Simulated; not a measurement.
# Sc/ZnO/Mg: predicting the current at a higher bias

Set-up. Plane waves with PAW datasets, PBE. The lower electrode is Sc (hcp 0001), the upper Mg (hcp 0001) and the barrier 4 atomic planes of ZnO (wurtzite 0001), 7.4 Å between the electrodes' last planes; the interfaces come from a short slab relaxed first (with D3(BJ) where the barrier is layered). Density and potential are solved under bias with the ions held; a positive bias raises the lower lead's Fermi level. The zero-bias conductance is G₀ = 2.41e13 S/m². The mesh check is the change of the current on every other mesh point.

What is known so far:

| V (V) | J (ampere/m²) | J / G₀V | mesh check (%) | lead misfit (meV) |
| --- | --- | --- | --- | --- |
| −0.30 | −4.96e12 | 0.6845 | 26 | 57 |
| +0.30 | 6.10e12 | 0.8425 | 7 | 43 |

Task: Write J = G₀V (1 + aV + bV²), the first terms of a series in the bias, fix a and b from the two rows, and predict J at +1.2 V.

Working: The odd part gives a = (0.8425 − 0.6845) / (2 × 0.3) = 0.263 V⁻¹, and the even part b = ((0.8425 + 0.6845) / 2 − 1) / 0.3² = −2.628 V⁻². At 1.2 V the bracket is 1 + (0.316) + (−3.784) = −2.468, so J = −7.15e13 ampere/m².

Check: The run gave 2.66e13 ampere/m² (J / G₀V = 0.919), with a mesh check of 6 %. The series gives a current of the wrong sign, so it fails outright. Whether higher terms of the series or mesh errors of the fitted rows make the miss wasn't traced.

Caveats: The interfaces are ideal, one cell wide, strained to a common net and relaxed from one registry with their symmetry kept. No spin-orbit coupling, phonons, disorder or image charges enter. The rows shown are chosen by tests on error estimates (under 100 to 120 %), lead steps (under 150 meV, though the program warns over 25), intact interfaces and, for fits, a steady trend in the rows shown; the data set holds 87 series of this kind, and not all pass.

Measured cost of this study's runs, whether or not they are used above (PBE, cutoff 420 eV), all on 4 threads of Arm Neoverse V1, shared host:

| run | formula | atoms | k-mesh | wall time |
| --- | --- | --- | --- | --- |
| cell relaxation | Sc | 2 | 12×12×6 | 2.3 s |
| cell relaxation | Mg | 2 | 12×12×6 | 1.9 s |
| relaxation of atoms | MgScZnO | 16 | 8×8×1 | 54 s |
| SCF and current under bias | Mg11Sc11Zn2O2 | 26 | 12×12×1 | 36 min |
